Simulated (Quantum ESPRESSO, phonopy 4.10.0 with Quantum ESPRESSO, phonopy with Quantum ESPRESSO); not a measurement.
# WSe2, 4 layers: zone-centre modes from displaced atoms

Is this structure of WSe2, 4 layers stable at the zone centre?

Calculated with Quantum ESPRESSO 7.5; DFT LDA, scalar-relativistic, plane waves, JTH PAW pseudopotentials (first level).

Most raw output is cut from this account.

### 1. The structure

The cell holds 12 atoms: 4 W and 8 Se. Its edges and angles: a = 3.280 Å, b = 3.280 Å, c = 37.800 Å, α = 90.0°, β = 90.0°, γ = 120.0°. Vacuum lies along c.

Coordinates:

```
CELL_PARAMETERS angstrom
1.64000 -2.84056 0.00000
1.64000 2.84056 0.00000
0.00000 0.00000 37.80000
ATOMIC_POSITIONS crystal
W 0.33333 0.66667 0.24286
W 0.66667 0.33333 0.41429
W 0.33333 0.66667 0.58571
W 0.66667 0.33333 0.75714
Se 0.66667 0.33333 0.28730
Se 0.66667 0.33333 0.19841
Se 0.33333 0.66667 0.45873
Se 0.33333 0.66667 0.36984
Se 0.66667 0.33333 0.63016
Se 0.66667 0.33333 0.54127
Se 0.33333 0.66667 0.80159
Se 0.33333 0.66667 0.71270
```

### 2. The level's own cell, Quantum ESPRESSO PBEsol+D3

A level has its own equilibrium cell, which is sought here; levels that aren't relaxed below take the first one's cell. Plane waves with GBRV ultrasoft potentials: the basis doesn't move with the atoms and converges with the cutoff.

This step: DFT PBEsol+D3, plane waves, GBRV ultrasoft pseudopotentials (Quantum ESPRESSO 7.5).

relax.py reads:

```python
import os
import numpy as np
from ase.io import read, write
from ase.calculators.espresso import Espresso, EspressoProfile
from ase.constraints import FixSymmetry
from ase.optimize import BFGS
from ase.filters import FrechetCellFilter

def calculator(label):
    return Espresso(profile=EspressoProfile(command='mpirun -n 16 pw.x -nk 16', pseudo_dir=os.path.abspath('pseudo')), directory=label,
                    pseudopotentials={'W': 'W.upf', 'Se': 'Se.upf'}, kpts=(9, 9, 1),
                    input_data=dict(ecutwfc=54.0, ecutrho=324.0, occupations='smearing', smearing='gaussian', degauss=0.002, conv_thr=1e-10,
                                    mixing_beta=0.7, electron_maxstep=200, tprnfor=True, tstress=True, vdw_corr='dft-d3', dftd3_version=3))

atoms = read('POSCAR')
atoms.set_constraint(FixSymmetry(atoms, symprec=1e-3))
atoms.calc = calculator('relax')
opt = BFGS(FrechetCellFilter(atoms, mask=[1, 1, 0, 0, 0, 1]), trajectory='relax.traj')
if not opt.run(fmax=0.002, steps=80):
    raise RuntimeError('relaxation not converged')
print('cell', atoms.cell.cellpar().round(4), 'volume per atom', round(atoms.get_volume() / len(atoms), 4))
```

POSCAR reads:

```
W  Se
 1.0000000000000000
     1.6399999999999999   -2.8405633244129582    0.0000000000000000
     1.6399999999999999    2.8405633244129582    0.0000000000000000
     0.0000000000000000    0.0000000000000000   37.7999999999999972
 W   Se 
   4   8
Direct
  0.3333333333333333  0.6666666666666666  0.2428571428571428
  0.6666666666666666  0.3333333333333333  0.4142857142857143
  0.3333333333333333  0.6666666666666666  0.5857142857142857
  0.6666666666666666  0.3333333333333333  0.7571428571428571
  0.6666666666666666  0.3333333333333333  0.2873015873015873
  0.6666666666666666  0.3333333333333333  0.1984126984126984
  0.3333333333333333  0.6666666666666666  0.4587301587301588
  0.3333333333333333  0.6666666666666666  0.3698412698412699
  0.6666666666666666  0.3333333333333333  0.6301587301587303
  0.6666666666666666  0.3333333333333333  0.5412698412698413
  0.3333333333333333  0.6666666666666666  0.8015873015873016
  0.3333333333333333  0.6666666666666666  0.7126984126984127
```

Launch:

```
> python relax.py
```

It took 23 min on 16 MPI ranks of Arm Neoverse V1, shared host.

The run was cut off at its time limit.

The time allotted to this level ran out, so this level gives no phonons.

### 3. The level's own cell, Quantum ESPRESSO LDA

A level has its own equilibrium cell, which is sought here; levels that aren't relaxed below take the first one's cell. Plane waves with JTH PAW potentials: the basis doesn't move with the atoms and converges with the cutoff.

The potential files change with the level, under the same file names as before.

This step: DFT LDA, scalar-relativistic, plane waves, JTH PAW pseudopotentials (Quantum ESPRESSO 7.5).

relax.py, as its differences from that of step 2:

```diff
@@ -11,4 +11,4 @@
                     pseudopotentials={'W': 'W.upf', 'Se': 'Se.upf'}, kpts=(9, 9, 1),
-                    input_data=dict(ecutwfc=54.0, ecutrho=324.0, occupations='smearing', smearing='gaussian', degauss=0.002, conv_thr=1e-10,
-                                    mixing_beta=0.7, electron_maxstep=200, tprnfor=True, tstress=True, vdw_corr='dft-d3', dftd3_version=3))
+                    input_data=dict(ecutwfc=54.0, ecutrho=270.0, occupations='smearing', smearing='gaussian', degauss=0.002, conv_thr=1e-10,
+                                    mixing_beta=0.7, electron_maxstep=200, tprnfor=True, tstress=True))
```

POSCAR is that of step 2.

Launch:

```
> python relax.py
```

Run time: 25 min. Hardware: 16 MPI ranks.

The steps of the relaxation (22 of 27):

```
step  energy less that of the first step (eV)  largest force (eV/Å)  volume (Å³)
   1                                   0.0000                0.4679       352.18
   2                                  -0.0220                0.3332       351.81
   3                                  -0.0519                0.0725       350.48
   5                                  -0.0668                0.2087       347.14
   6                                  -0.0690                0.1434       346.16
   7                                  -0.0699                0.0227       345.59
   8                                  -0.0699                0.0101       345.65
  10                                  -0.0700                0.0304       345.75
  11                                  -0.0701                0.0478       345.85
  12                                  -0.0703                0.0697       345.99
  13                                  -0.0708                0.0859       346.12
  15                                  -0.0718                0.0439       346.05
  16                                  -0.0721                0.0279       345.90
  17                                  -0.0721                0.0155       345.83
  18                                  -0.0722                0.0112       345.83
  20                                  -0.0722                0.0179       345.91
  21                                  -0.0722                0.0208       345.97
  22                                  -0.0723                0.0335       346.07
  23                                  -0.0724                0.0434       346.16
  25                                  -0.0730                0.0388       346.18
  26                                  -0.0731                0.0076       346.02
  27                                  -0.0731                0.0006       345.97
```

```
cell as run  before  after  change
      a (Å)   3.280  3.251  -0.9 %
      b (Å)   3.280  3.251  -0.9 %
```

The atoms that moved most (Å, along periodic axes as changes of fractional coordinates times the final cell, across vacuum about the mean position):

```
atom     dx     dy      dz  length
 Se6  0.000  0.000   0.130   0.130
Se11  0.000  0.000  -0.130   0.130
  W1  0.000  0.000   0.115   0.115
  W4  0.000  0.000  -0.115   0.115
 Se5  0.000  0.000   0.103   0.103
Se12  0.000  0.000  -0.103   0.103
 Se9  0.000  0.000  -0.050   0.050
 Se8  0.000  0.000   0.050   0.050
```

Final coordinates:

```cif
data_structure
_symmetry_space_group_name_H-M 'P 1'
_symmetry_Int_Tables_number 1
_cell_length_a 3.2509
_cell_length_b 3.2509
_cell_length_c 37.8000
_cell_angle_alpha 90.000
_cell_angle_beta 90.000
_cell_angle_gamma 120.000
_cell_volume 345.97
loop_
_atom_site_label
_atom_site_type_symbol
_atom_site_fract_x
_atom_site_fract_y
_atom_site_fract_z
_atom_site_occupancy
W1 W 0.33333 0.66667 0.24589 1
W2 W 0.66667 0.33333 0.41527 1
W3 W 0.33333 0.66667 0.58473 1
W4 W 0.66667 0.33333 0.75411 1
Se5 Se 0.66667 0.33333 0.29002 1
Se6 Se 0.66667 0.33333 0.20186 1
Se7 Se 0.33333 0.66667 0.45938 1
Se8 Se 0.33333 0.66667 0.37115 1
Se9 Se 0.66667 0.33333 0.62885 1
Se10 Se 0.66667 0.33333 0.54062 1
Se11 Se 0.33333 0.66667 0.79814 1
Se12 Se 0.33333 0.66667 0.70998 1
```

Numbers from this step:

* area per atom: 0.763 Å²

The cutoff is raised for this step, since the stress converges more slowly than the forces and a low one would shrink the cell.

### 4. Displaced cells, Quantum ESPRESSO LDA (own cell)

At the zone centre all cells move alike, so single atoms of the unit cell are moved, by 0.02 Å along the few directions that symmetry leaves unlike. In this tall cell the chosen directions point almost along c, so the in-plane shifts are only some thousandths of an Å and the in-plane and shear modes carry more noise.

forces.py reads:

```python
import os
import numpy as np
from ase.io import read, write
from ase.calculators.espresso import Espresso, EspressoProfile
from glob import glob

def calculator(label):
    return Espresso(profile=EspressoProfile(command='mpirun -n 16 pw.x -nk 16', pseudo_dir=os.path.abspath('pseudo')), directory=label,
                    pseudopotentials={'W': 'W.upf', 'Se': 'Se.upf'}, kpts=(9, 9, 1),
                    input_data=dict(ecutwfc=40.0, ecutrho=200.0, occupations='smearing', smearing='gaussian', degauss=0.002, conv_thr=1e-10,
                                    mixing_beta=0.7, electron_maxstep=200, tprnfor=True, tstress=False))

forces = []
for name in sorted(glob('POSCAR-*')):
    atoms = read(name, format='vasp')
    atoms.calc = calculator(name.replace('POSCAR', 'disp'))
    forces.append(atoms.get_forces())
    print(name, 'energy', round(atoms.get_potential_energy(), 6), 'eV  largest force', round(float(abs(forces[-1]).max()), 5), 'eV/A', flush=True)
np.save('forces.npy', np.array(forces))
```

POSCAR reads:

```
W  Se
 1.0000000000000000
     1.6254563008420890   -2.8153728985414599    0.0000000000000000
     1.6254563008420886    2.8153728985414594    0.0000000000000000
     0.0000000000000000    0.0000000000000000   37.7999999999999972
 W   Se 
   4   8
Direct
  0.3333333333333333  0.6666666666666666  0.2458947000000000
  0.6666666666666666  0.3333333333333333  0.4152667000000000
  0.3333333333333333  0.6666666666666666  0.5847333000000000
  0.6666666666666666  0.3333333333333333  0.7541053000000000
  0.6666666666666666  0.3333333333333333  0.2900235000000000
  0.6666666666666666  0.3333333333333333  0.2018634000000000
  0.3333333333333333  0.6666666666666666  0.4593829000000000
  0.3333333333333333  0.6666666666666666  0.3711509000000000
  0.6666666666666666  0.3333333333333333  0.6288491000000000
  0.6666666666666666  0.3333333333333333  0.5406171000000000
  0.3333333333333333  0.6666666666666666  0.7981366000000000
  0.3333333333333333  0.6666666666666666  0.7099765000000000
```

displace.py reads:

```python
import phonopy
from phonopy.interface.calculator import read_crystal_structure, write_supercells_with_displacements

cell, info = read_crystal_structure('POSCAR', interface_mode='vasp')
ph = phonopy.Phonopy(cell, supercell_matrix=[1, 1, 1], primitive_matrix='P')
ph.generate_displacements(distance=0.02)
write_supercells_with_displacements('vasp', ph.supercell, ph.supercells_with_displacements)
ph.save('phonopy_disp.yaml')
print(len(ph.supercells_with_displacements), 'displaced supercells of', len(ph.supercell), 'atoms')
```

Launch:

```
> python displace.py
> python forces.py
```

Wall time 21 min (16 MPI ranks); 5.7 h of CPU time.

The largest force components lie between 0.32 and 0.61 eV/Å. The forces are taken at 40 Ry, well under the cutoff of the relaxation, so they carry a larger basis error.

### 5. From forces to phonons, Quantum ESPRESSO LDA (own cell)

Forces over shifts give the constants, symmetry fills in the rest, and the drift of the forces is removed so that the acoustic modes vanish at Γ.

phonons.py reads:

```python
import numpy as np
import phonopy

ph = phonopy.load('phonopy_disp.yaml', produce_fc=False, is_nac=False)
f = np.load('forces.npy')
ph.forces = f - f.mean(axis=1, keepdims=True)
ph.produce_force_constants()
ph.symmetrize_force_constants()
ph.run_qpoints([[0, 0, 0]])
print('THz', np.round(ph.qpoints.frequencies[0], 3))
ph.set_irreps([0, 0, 0], degeneracy_tolerance=0.05)
ph.show_irreps()
```

Launch:

```
> python phonons.py
```

Worked out from the results:

```
highest optical zone-centre mode (no LO-TO term) : 311.3 cm⁻¹
lowest optical zone-centre mode                  : 10.09 cm⁻¹
```

No LO-TO term; unit eigenvectors of the mass-weighted matrix. The modes at Γ (shares of kinetic energy by element, %); the lowest 24 and highest 6 of 36:

```
mode  frequency (cm⁻¹)  W %  Se %
   1               0.0   54    46
   2               0.0   54    46
   3               0.0   54    46
   4              10.1   54    46
   5              10.1   54    46
   6              14.4   54    46
   7              17.0   54    46
   8              17.0   54    46
   9              22.3   54    46
  10              22.3   54    46
  11              27.6   54    46
  12              35.9   54    46
  13             175.3    0   100
  14             175.3    0   100
  15             175.8    0   100
  16             175.8    0   100
  17             176.4    0   100
  18             176.4    0   100
  19             176.7    0   100
  20             176.7    0   100
  21             248.7   46    54
  22             248.7   46    54
  23             248.8   46    54
  24             248.8   46    54
  31             252.1    0   100
  32             252.6    0   100
  33             309.6   46    54
  34             310.2   46    54
  35             311.2   46    54
  36             311.3   46    54
```

Displacements in mode 6 (14.4 cm⁻¹), the largest set to 1:
```
W1   0.00  0.00  1.00
W2   0.00  0.00  0.45
W3   0.00  0.00 -0.45
W4   0.00  0.00 -1.00
Se5  0.00  0.00  0.99
Se6  0.00  0.00  1.00
Se7  0.00  0.00  0.43
Se8  0.00  0.00  0.46
Se9  0.00  0.00 -0.46
Se10 0.00  0.00 -0.43
Se11 0.00  0.00 -1.00
Se12 0.00  0.00 -0.99
```

Displacements in mode 8 (17.0 cm⁻¹), the largest set to 1:
```
W1   0.05  0.99  0.00
W2  -0.05 -0.99  0.00
W3  -0.05 -0.99  0.00
W4   0.05  0.99  0.00
Se5  0.05  0.97  0.00
Se6  0.05  1.00  0.00
Se7 -0.05 -1.00  0.00
Se8 -0.05 -0.97  0.00
Se9 -0.05 -0.97  0.00
Se10-0.05 -1.00  0.00
Se11 0.05  1.00  0.00
Se12 0.05  0.97  0.00
```

The lowest optical mode at Γ lies at 10 cm⁻¹. The 9 lowest optical modes, in which whole layers slide or breathe, lie at 10, 14, 17, 22, 28 and 36 cm⁻¹.

### 6. Results

```
space group after relaxation                                   : P-3m1
highest optical zone-centre mode (no LO-TO term) (first level) : 311.3 cm⁻¹
```

What this shows: With Quantum ESPRESSO LDA the optical modes of WSe2 at the zone centre run from 10 to 311 cm⁻¹, so it is stable at Γ. The rigid-layer modes lie at 10, 14, 17, 22, 28 and 36 cm⁻¹ with LDA. The shear modes among them rest on in-plane shifts of a few thousandths of an Å and are less sure than the breathing modes. No phonons were obtained from Quantum ESPRESSO PBEsol+D3. These are harmonic frequencies at zero temperature: anharmonic shifts and linewidths and thermal expansion are left out. Spin-orbit coupling is left out, which can matter for the heavy elements here. The sheet is repeated along c with vacuum between and no cut of the Coulomb interaction. The slab follows the bulk's usual stacking. Volumes include the vacuum, so their changes are changes of area. Without a dispersion term the binding between layers is left to the functional's own error: LDA binds by chance, gradient-corrected functionals hardly bind.

[Host names and launcher messages were left out of these logs when they were recorded.]

[Logs are printed without paths, hosts, clocks, repeated set-up lines and the standing remarks that a program may print on its own settings, such as how far it seeks lower states.]

[Hosts, paths, dates, database ids (printed as entryN), source tags and the programs' standing remarks are cut or masked in the printed files.]
